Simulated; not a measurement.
# 1 ML Cr on Pd(111), fcc site, 2 substrate layers: parallel and opposed starts

Does 1 ML Cr on Pd(111), fcc site, 2 substrate layers prefer parallel or opposed moments?

Main program and level: unnamed code; PBEsol; plane-wave spin-polarised DFT, collinear, PAW, relaxation of atoms; PAW set soft_1.

Most raw output is cut from this account.

In doubt: warnings of the run leave room for a lower electronic state (step 2), so energies may not be the lowest and differences between runs may mislead; couplings from runs with rigid moments are approximate, which bears on exchange couplings and what follows from them.

### Step 1. Starting point

The cell holds 3 atoms: 2 Pd and 1 Cr. Its edges and angles: a = 2.753 Å, b = 2.753 Å, c = 18.376 Å, α = 90.0°, β = 90.0°, γ = 120.0°. pseudomorphic film on the measured substrate lattice, hard-sphere layer spacings, unrelaxed, 14 A of vacuum. Vacuum lies along c.

### Step 2. Coarse relaxation

The free atoms are relaxed at fixed cell.

input.yaml

```yaml
crystal:
  lattice:
    - [2.752767, 0.0, 0.0]
    - [-1.376383, 2.383966, 0.0]
    - [0.0, 0.0, 18.376113]
  atoms:
    - { symbol: Pd, position: [0.0, 0.0, 0.380929] }
    - { symbol: Pd, position: [0.666667, 0.333333, 0.503242] }
    - { symbol: Cr, position: [0.333333, 0.666667, 0.619071], spin: 2.5 }
magnetization:
  spin_polarized: true
kpoints:
  mp_grid: { grid: [12, 12, 1] }
hamiltonian:
  xc: pbesol
  pseudopotentials: { kind: paw, paw: { folder: soft_1 }, xc_functional: pbe }
scf:
  occupations: { method: fermi_dirac, width: 0.15 }
  lower_state_search: "off"
relax:
  adjacent_minimum: "off"
  f_tol: 0.05
  max_steps: 40
```

On the command line:

```bash
> dft run input.yaml --threads 4 --pin off --max-ram 8192MiB --backend cpu --events-out ev --progress --plain --runs-dir out
```

Run time: 48 s. Hardware: 4 threads of Arm Neoverse V2, shared host; peak memory 0.65 GiB; 3.1 min of CPU time.

The steps of the relaxation:

| step | energy less that of the first step (eV) | largest force component (eV/Å) |
| --- | --- | --- |
| 1 | 0.0000 | 0.6460 |
| 2 | -0.0343 | 0.1767 |
| 3 | -0.0798 | 0.3984 |
| 4 | -0.0668 | 0.7575 |
| 5 | -0.0893 | 0.0198 |

Relaxation step 4 was tried and not accepted.

Forces are held to the 6 operations that the run works with; a distortion that breaks them can't arise in this run.

The atoms that moved most (Å):

| atom | dx | dy | dz | length |
| --- | --- | --- | --- | --- |
| Cr3 | 0.000 | 0.000 | -0.113 | 0.113 |
| Pd2 | 0.000 | 0.000 | 0.070 | 0.070 |
| Pd1 | 0.000 | 0.000 | 0.043 | 0.043 |

Final coordinates:

```cif
data_structure
_symmetry_space_group_name_H-M 'P 1'
_symmetry_Int_Tables_number 1
_cell_length_a 2.7528
_cell_length_b 2.7528
_cell_length_c 18.3761
_cell_angle_alpha 90.000
_cell_angle_beta 90.000
_cell_angle_gamma 120.000
_cell_volume 120.59
loop_
_atom_site_label
_atom_site_type_symbol
_atom_site_fract_x
_atom_site_fract_y
_atom_site_fract_z
_atom_site_occupancy
Pd1 Pd 0.00000 0.00000 0.38327 1
Pd2 Pd 0.66667 0.33333 0.50707 1
Cr3 Cr 0.33333 0.66667 0.61290 1
```

The relaxation ends 30 meV an atom lower, with a largest force component of 0.020 eV/Å.

### Step 3. Relaxation

The relaxation goes on from the geometry reached so far.

input.yaml, the sections that differ from step 2:

```yaml
crystal:
  lattice:
    - [2.75276691, -2.9e-07, 0.0]
    - [-1.37638321, 2.38396622, 0.0]
    - [0.0, 0.0, 18.376113]
  atoms:
    - { symbol: Pd, position: [0.0, 0.0, 0.3832665] }
    - { symbol: Pd, position: [0.66666667, 0.33333333, 0.50707342] }
    - { symbol: Cr, position: [0.33333333, 0.66666667, 0.61290208], spin: 2.5 }
kpoints:
  mp_grid: { grid: [18, 18, 1] }
relax:
  adjacent_minimum: "off"
  f_tol: 0.01
  max_steps: 60
# magnetization, hamiltonian, scf: as in step 2
```

Wall time 44 s (4 threads); peak memory 0.53 GiB; 2.8 min of CPU time.

No atom moved by 0.005 Å in the relaxation.

### Step 4. Order 1, typed as ferro +

The density is converged from the given moments; the state reached depends on that start.

All moments start parallel, the simplest order.

input.yaml, the sections that differ from step 3:

```yaml
crystal:
  lattice:
    - [2.75276691, -2.9e-07, 0.0]
    - [-1.37638321, 2.38396622, 0.0]
    - [0.0, 0.0, 18.376113]
  atoms:
    - { symbol: Pd, position: [0.0, 0.0, 0.38307284] }
    - { symbol: Pd, position: [0.66666667, 0.33333333, 0.50713328] }
    - { symbol: Cr, position: [0.33333333, 0.66666667, 0.61303588], spin: 2.5 }
checkpoint:
  write: ground.run
  compress: false
  write_wavefunctions: false
  write_every: 100000
# magnetization, kpoints, hamiltonian, scf: as in step 3
# relax: removed
```

Elapsed: 28 s, on 4 threads; peak memory 0.5 GiB; 1.8 min of CPU time.

The site moment vanishes on all atoms.

The run ends non-magnetic by the rule used here (no moment over 0.15 μB; the largest is 0.000).

### Step 5. Order 2, typed as antiferro q=(0,1/2,0) +−

Wavevectors q are in fractions of the reciprocal vectors of the first cell as typed.

Opposed moments come next; the k mesh has the same density, so that energies compare.

This order needs a doubled cell of 6 atoms.

input.yaml, the sections that differ from step 4:

```yaml
crystal:
  lattice:
    - [2.75276691, -2.9e-07, 0.0]
    - [-2.75276642, 4.76793244, 0.0]
    - [0.0, 0.0, 18.376113]
  atoms:
    - { symbol: Pd, position: [0.0, 0.0, 0.38307284] }
    - { symbol: Pd, position: [0.0, 0.5, 0.38307284] }
    - { symbol: Pd, position: [0.66666667, 0.166666665, 0.50713328] }
    - { symbol: Pd, position: [0.66666667, 0.666666665, 0.50713328] }
    - { symbol: Cr, position: [0.33333333, 0.333333335, 0.61303588], spin: 2.5 }
    - { symbol: Cr, position: [0.33333333, 0.833333335, 0.61303588], spin: -2.5 }
kpoints:
  mp_grid: { grid: [18, 9, 1] }
# magnetization, hamiltonian, scf, checkpoint: as in step 4
```

Wall time 18 s (4 threads); peak memory 1.2 GiB; 72 s of CPU time.

Site moment by atom:

| atom | site moment (μB) |
| --- | --- |
| Pd1 | -0.07 |
| Pd2 | 0.07 |
| Pd3 | 0.00 |
| Pd4 | 0.00 |
| Cr5 | 2.73 |
| Cr6 | -2.73 |

The run ends antiferromagnetic, with moments up to 2.73 μB, 104 meV an atom below the first run in free energy.

### Step 6. The states side by side

Lowest of the starts tried; no proof of the ground state; «order kept» is no where a typed moment turned over or fell under 0.15 μB. Ranking, by row:

| typed order | final state | order kept | energy over the lowest (meV an atom) | energy (meV a magnetic atom) | largest moment (μB) | net moment (μB a cell) | atoms |
| --- | --- | --- | --- | --- | --- | --- | --- |
| antiferro q=(0,1/2,0) +- | antiferromagnetic | yes | 0 | 0 | 2.727 | 0 | 6 |
| ferro + | non-magnetic | no | 103.8 | 311.4 | 0 | 0 | 3 |

### Step 7. Results

```yaml
lowest_state_found: antiferromagnetic (typed antiferro q=(0,1/2,0) +−)
largest_site_moment_in_that_state: 2.73 μB
net_moment_a_cell_in_that_state: 0 μB
next_state: non-magnetic, 311 meV a magnetic atom higher
```

In words: Of the runs that finished, the antiferromagnetic state from the start «antiferro q=(0,1/2,0) +−» lies lowest, with moments up to 2.73 μB, 311 meV a magnetic atom below the next, a non-magnetic state. That difference is the free energy gained by forming the moments at this smearing; at zero width it is larger. 1 of 2 starts lost or turned typed moments, so their energies belong to the state reached, not the one typed. A coupling run on the lowest state with moments reads a negative rotation (-20 meV a cell at q = (0.21, -0.21, 0.00) of its cell, a point of a coarse mesh), so another order, collinear or not, may lie lower; for orders in the ranking the self-consistent energies outweigh this reading.

To bear in mind: Only free energies at a smearing of 0.15 eV are compared; with states at the Fermi level the differences shift at zero width. Only 2 distinct end states were reached, which is no proof of the ground state: further patterns and wavevectors are not in the ranking. The program's own search for lower states was off in the run that this rests on.

[Logs and program files are shortened in this print: banners, set-up blocks, solver, clock and traceback lines can be left out without a mark of their own.]

[Logs are printed without paths, hosts, clocks, repeated set-up lines and the standing remarks that a program may print on its own settings, such as how far it seeks lower states.]

[Hosts, paths, dates, database ids (printed as entryN), source tags and the programs' standing remarks are cut or masked in the printed files.]

[Where a cell is said to come from a database of computed structures, the database is the Materials Project.]
